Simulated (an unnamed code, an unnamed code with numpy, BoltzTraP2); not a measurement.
# Band extrema and thermoelectric coefficients of BeP2C (invented, chalcopyrite type), part 3 of 4

How do electrons and holes move in BeP2C (invented, chalcopyrite type)? Find the band edges, their curvature and the transport coefficients against doping.

unnamed code; DFT PBEsol, scalar-relativistic, plane waves, PAW.

So far. Step 6 (Bands over the whole zone): On this path the gap is indirect, 1.20 eV, with the valence top between N and Γ and the conduction bottom between Γ and M. The least direct gap is 1.32 eV. Step 9 (Curvature at the band edges): The refined gap is 1.167 eV, 36 meV under the value on the ground-state mesh, which misses an extremum.

## (10) Boltzmann transport at constant relaxation time

Boltzmann transport with one relaxation time: doping only moves the chemical potential, and τ drops out of the Seebeck and Hall coefficients.

This step: DFT PBEsol, scalar-relativistic, plane waves, PAW (unnamed code with numpy post-processing).

This step gave:

```
hole density-of-states mass at 300 K     : 1.75 m_e, all valleys
electron density-of-states mass at 300 K : 0.637 m_e, all valleys; rough where light
gap used                                 : 1.167 eV
```

Rigid bands, constant relaxation time; rows that the mesh does not resolve are left out; y agrees with x. Transport, by row, the first 40 of 48 rows:

```
T (K)  doping (cm^-3, + holes)  mu - E_VBM (eV)  S x (uV/K)  S z (uV/K)  sigma/tau x (1/(Ω m s))  sigma/tau z (1/(Ω m s))  kappa_e/tau x (W/(m K s))  kappa_e/tau z (W/(m K s))  S² sigma/tau x (W/(m K² s))  S² sigma/tau z (W/(m K² s))  R_H, B along z (cm³/C)  Lorenz number (1e-8 V²/K²)  conductivity mass (m_e)  minority/majority carriers  mean S with tau ~ 1/DOS (uV/K)
  300                 -1.00e21            1.539       -33.5         -32                  4.71e19                  5.07e19                    3.40e14                    3.68e14                      5.29e10                      5.20e10                -0.00482                        2.41                    0.583                    8.10e-28                           -11.8
  300                 -3.00e20            1.361       -66.1       -57.4                  1.51e19                  1.84e19                    1.07e14                    1.28e14                      6.59e10                      6.09e10                 -0.0164                        2.34                    0.521                    2.70e-24                           -30.4
  300                 -1.00e20            1.265      -107.4        -108                  5.11e18                  6.58e18                    3.46e13                    4.17e13                      5.89e10                      7.68e10                 -0.0414                         2.2                    0.503                    3.30e-22                             -69
  300                 -3.00e19            1.204      -186.1      -191.5                  1.57e18                  1.94e18                    9.38e12                    1.15e13                      5.43e10                      7.12e10                  -0.139                        1.99                      0.5                    1.20e-20                          -147.7
  300                 -1.00e19            1.166        -274      -279.1                  5.24e17                  6.40e17                    2.97e12                    3.69e12                      3.93e10                      4.99e10                  -0.432                         1.9                    0.501                    1.50e-19                          -232.9
  300                 -3.00e18            1.131      -375.4        -380                  1.57e17                  1.92e17                    8.75e11                    1.09e12                      2.21e10                      2.76e10                   -1.46                        1.88                    0.502                    1.90e-18                          -332.6
  300                 -1.00e18            1.102      -469.4      -473.7                  5.24e16                  6.38e16                    2.90e11                    3.64e11                      1.15e10                      1.43e10                   -4.41                        1.87                    0.502                    1.80e-17                            -426
  300                 -1.00e17            1.042      -667.5      -671.8                  5.23e15                  6.38e15                    2.89e10                    3.63e10                       2.33e9                       2.88e9                   -44.2                        1.86                    0.502                    1.80e-15                          -623.8
  300                  1.00e17           0.1645       770.6       776.9                  4.34e15                  4.23e15                    2.50e10                    2.80e10                       2.58e9                       2.55e9                    68.3                        2.01                    0.655                    1.80e-15                           709.4
  300                  1.00e18           0.1048       572.3       578.8                  4.34e16                  4.22e16                    2.50e11                    2.80e11                      1.42e10                      1.42e10                    6.83                        2.02                    0.655                    1.80e-17                           511.2
  300                  3.00e18           0.0761       477.8       484.6                  1.30e17                  1.27e17                    7.51e11                    8.41e11                      2.98e10                      2.98e10                    2.28                        2.02                    0.655                    2.00e-18                           417.1
  300                  1.00e19           0.0439         375       382.7                  4.35e17                  4.22e17                    2.52e12                    2.80e12                      6.12e10                      6.18e10                   0.682                        2.02                    0.654                    1.70e-19                           315.3
  300                  3.00e19           0.0125       282.8         293                  1.31e18                  1.27e18                    7.66e12                    8.39e12                      1.05e11                      1.09e11                   0.226                        2.04                    0.654                    1.70e-20                           225.9
  300                  1.00e20          -0.0284       188.4       202.6                  4.33e18                  4.27e18                    2.64e13                    2.79e13                      1.54e11                      1.75e11                  0.0661                        2.08                    0.654                    1.00e-21                           138.7
  300                  3.00e20          -0.0809         118       129.1                  1.26e19                  1.34e19                    8.09e13                    8.54e13                      1.75e11                      2.24e11                  0.0201                        2.14                    0.658                    4.60e-23                            80.9
  300                  1.00e21           -0.179        59.8        62.9                  3.94e19                  4.56e19                    2.71e14                    3.13e14                      1.41e11                      1.80e11                 0.00545                        2.29                     0.68                    3.10e-25                            26.5
  600                 -1.00e21            1.529       -67.2       -62.4                  4.64e19                  5.00e19                    6.50e14                    6.88e14                      2.10e11                      1.94e11                -0.00473                        2.32                    0.592                    2.60e-14                           -25.4
  600                 -3.00e20            1.344      -120.7      -110.6                  1.49e19                  1.76e19                    1.98e14                    2.27e14                      2.17e11                      2.16e11                 -0.0161                        2.19                    0.534                    3.10e-12                           -65.5
  600                 -1.00e20            1.238      -188.2      -181.1                  5.05e18                  6.25e18                    6.52e13                    7.42e13                      1.79e11                      2.05e11                 -0.0452                        2.09                    0.517                    7.40e-11                          -129.4
  600                 -3.00e19            1.155      -279.6      -275.5                  1.53e18                  1.90e18                    1.91e13                    2.16e13                      1.20e11                      1.44e11                  -0.147                        2.01                    0.512                     1.20e-9                          -221.2
  600                 -1.00e19            1.092      -370.7      -367.5                  5.11e17                  6.33e17                    6.27e12                    7.11e12                      7.03e10                      8.55e10                   -0.44                        1.98                    0.511                     1.20e-8                          -312.3
  600                 -3.00e18            1.028      -473.2      -470.3                  1.54e17                  1.90e17                    1.87e12                    2.12e12                      3.44e10                      4.20e10                   -1.47                        1.97                     0.51                     1.40e-7                          -414.8
  600                 -1.00e18           0.9701      -567.5      -564.7                  5.12e16                  6.34e16                    6.24e11                    7.07e11                      1.65e10                      2.02e10                    -4.4                        1.97                     0.51                     1.30e-6                            -509
  600                 -1.00e17           0.8508      -765.5      -762.7                  5.12e15                  6.34e15                    6.42e10                    7.27e10                       3.00e9                       3.69e9                     -44                        2.02                     0.51                     1.30e-4                          -707.2
  600                  1.00e17           0.3887         870       882.4                  4.09e15                  4.36e15                    4.95e10                    5.56e10                       3.10e9                       3.39e9                    61.7                        2.06                    0.674                     1.30e-4                             806
  600                  1.00e18           0.2696         672       684.5                  4.09e16                  4.36e16                    4.72e11                    5.27e11                      1.85e10                      2.04e10                    6.17                        1.96                    0.674                     1.30e-6                             609
  600                  3.00e18           0.2126       577.4       589.9                  1.23e17                  1.31e17                    1.42e12                    1.58e12                      4.09e10                      4.55e10                    2.06                        1.96                    0.674                     1.50e-7                           514.5
  600                  1.00e19           0.1497       474.1       486.5                  4.09e17                  4.36e17                    4.72e12                    5.27e12                      9.18e10                      1.03e11                   0.616                        1.96                    0.675                     1.30e-8                           411.4
  600                  3.00e19           0.0912       380.5       392.9                  1.22e18                  1.31e18                    1.42e13                    1.58e13                      1.77e11                      2.02e11                   0.205                        1.96                    0.675                     1.40e-9                           318.4
  600                  1.00e20            0.023       280.4       292.4                  4.05e18                  4.38e18                    4.75e13                    5.31e13                      3.18e11                      3.74e11                  0.0605                        1.98                    0.678                    1.10e-10                             220
  600                  3.00e20          -0.0498       195.5       205.4                  1.19e19                  1.32e19                    1.43e14                    1.62e14                      4.53e11                      5.57e11                  0.0195                        2.03                    0.687                    9.10e-12                           137.8
  600                  1.00e21          -0.1584       118.5       124.6                  3.66e19                  4.28e19                    4.76e14                    5.69e14                      5.14e11                      6.64e11                  0.0055                        2.18                    0.729                    3.30e-13                            57.8
  900                 -1.00e21            1.512       -99.6         -89                  4.54e19                  4.82e19                    9.33e14                    9.12e14                      4.50e11                      3.82e11                -0.00456                        2.22                    0.608                     1.30e-9                           -41.1
  900                 -3.00e20            1.316        -166      -154.3                  1.45e19                  1.67e19                    2.82e14                    3.03e14                      4.01e11                      3.98e11                 -0.0159                         2.1                    0.554                     5.50e-8                           -99.1
  900                 -1.00e20            1.193      -244.3      -233.4                  4.94e18                  5.86e18                    9.37e13                    1.01e14                      2.95e11                      3.20e11                 -0.0464                        2.04                    0.537                     8.20e-7                          -174.6
  900                 -3.00e19            1.084        -341      -331.2                  1.49e18                  1.79e18                    2.80e13                    3.02e13                      1.74e11                      1.96e11                  -0.153                        2.01                    0.531                     1.10e-5                            -271
  900                 -1.00e19           0.9945      -433.5      -424.1                  4.99e17                  5.99e17                    9.40e12                    1.02e13                      9.37e10                      1.08e11                  -0.456                        2.02                     0.53                     1.10e-4                          -363.4
  900                 -3.00e18           0.8996        -535      -525.8                  1.50e17                  1.80e17                    3.15e12                    3.43e12                      4.29e10                      4.99e10                   -1.51                        2.25                    0.529                      0.0012                            -466
  900                 -1.00e18           0.8147      -616.6      -608.2                  5.08e16                  6.11e16                    2.02e12                    2.24e12                      1.93e10                      2.26e10                   -4.41                         4.3                    0.525                       0.011                          -556.6
  900                 -1.00e17           0.6742      -390.4      -399.8                  1.07e16                  1.26e16                    5.36e12                    6.14e12                       1.62e9                       2.02e9                   -11.9                        55.2                        -                         0.4                          -598.4
```

Mean of the diagonal. Seebeck coefficient against p-type doping:

```
p-type doping (cm^-3)  300 K (μV/K)  600 K (μV/K)  900 K (μV/K)
               1.0e17           773           874           271
               1.0e18           574           676           714
               3.0e18           480           582           642
               1.0e19           378           478           542
               3.0e19           286           385           448
               1.0e20           193           284           346
               3.0e20           122           199           257
               1.0e21          60.8           120           170
```

Table of density of states by energy, zero at the valence-band maximum; read off at these points:

energy (eV), density of states (states/eV/cell) and a bar:
```
    -1.50       2.47 ###########
    -1.40       2.45 ###########
    -1.30       2.30 ###########
    -1.20       3.16 ###############
    -1.10       3.53 ################
    -1.06       3.86 ##################
    -1.00       3.55 ################
    -0.90       2.62 ############
    -0.80       2.38 ###########
    -0.70       3.05 ##############
    -0.60       4.36 ####################
    -0.54       6.47 ##############################
    -0.50       5.76 ###########################
    -0.40       4.11 ###################
    -0.30       1.65 ########
    -0.20       0.93 ####
    -0.10       0.61 ###
     0.00       0.05 
     0.10       0.00 
     0.20       0.00 
     0.30       0.00 
     0.40       0.00 
     0.50       0.00 
     0.60       0.00 
     0.70       0.00 
     0.80       0.00 
     0.90       0.00 
     1.00       0.00 
     1.10       0.00 
     1.20       0.08 
     1.30       0.18 #
     1.40       0.31 #
     1.50       0.44 ##
     1.60       0.59 ###
     1.70       0.77 ####
     1.80       0.99 #####
     1.90       1.36 ######
     2.00       1.49 #######
     2.10       1.68 ########
     2.20       1.96 #########
     2.30       2.28 ###########
     2.40       2.54 ############
     2.48       3.18 ###############
     2.50       3.10 ##############
     2.60       2.86 #############
```

The hot, lightly doped rows show conduction by both carriers. Its onset is set by the gap, which a semilocal level does not get right.

Settings: bands on 16×16×16 points, 2117 star functions (5 a point), sums on 96×96×120; no shift of the gap.

The thermal density-of-states mass of electrons, 0.64 mₑ, agrees with 0.61 mₑ from the curvature and the valley count.

Wall times in the study that this comes from, which may hold more runs than are used here (unnamed code, PBEsol, BeP2C, 8 atoms, cutoff 420 eV), all on 4 threads of Intel Xeon Platinum 8259CL at 2.50GHz (Skylake/Cascade Lake), shared host:

| run | k-mesh | dense mesh | runs | wall time |
| --- | --- | --- | --- | --- |
| SCF | 6×6×6 | – | 1 | 1.7 s |
| cell relaxation | 6×6×6 | – | 1 | 12 s |
| cell relaxation | 8×8×8 | – | 2 | 11 to 14 s each |
| SCF, dense-mesh levels and bands, from a saved state | 8×8×8 | 16×16×16 | 1 | 21 s |
| SCF and states at listed k-points, from a saved state | 8×8×8 | – | 3 | 6.9 to 14 s each |

[end of part 3 of 4]

[Launcher and loader lines and one remark on files are left out of these logs.]

[Logs are printed without paths, hosts, clocks, repeated set-up lines and the standing remarks that a program may print on its own settings, such as how far it seeks lower states.]

[Hosts, paths, dates, database ids (printed as entryN), source tags and the programs' standing remarks are cut or masked in the printed files.]
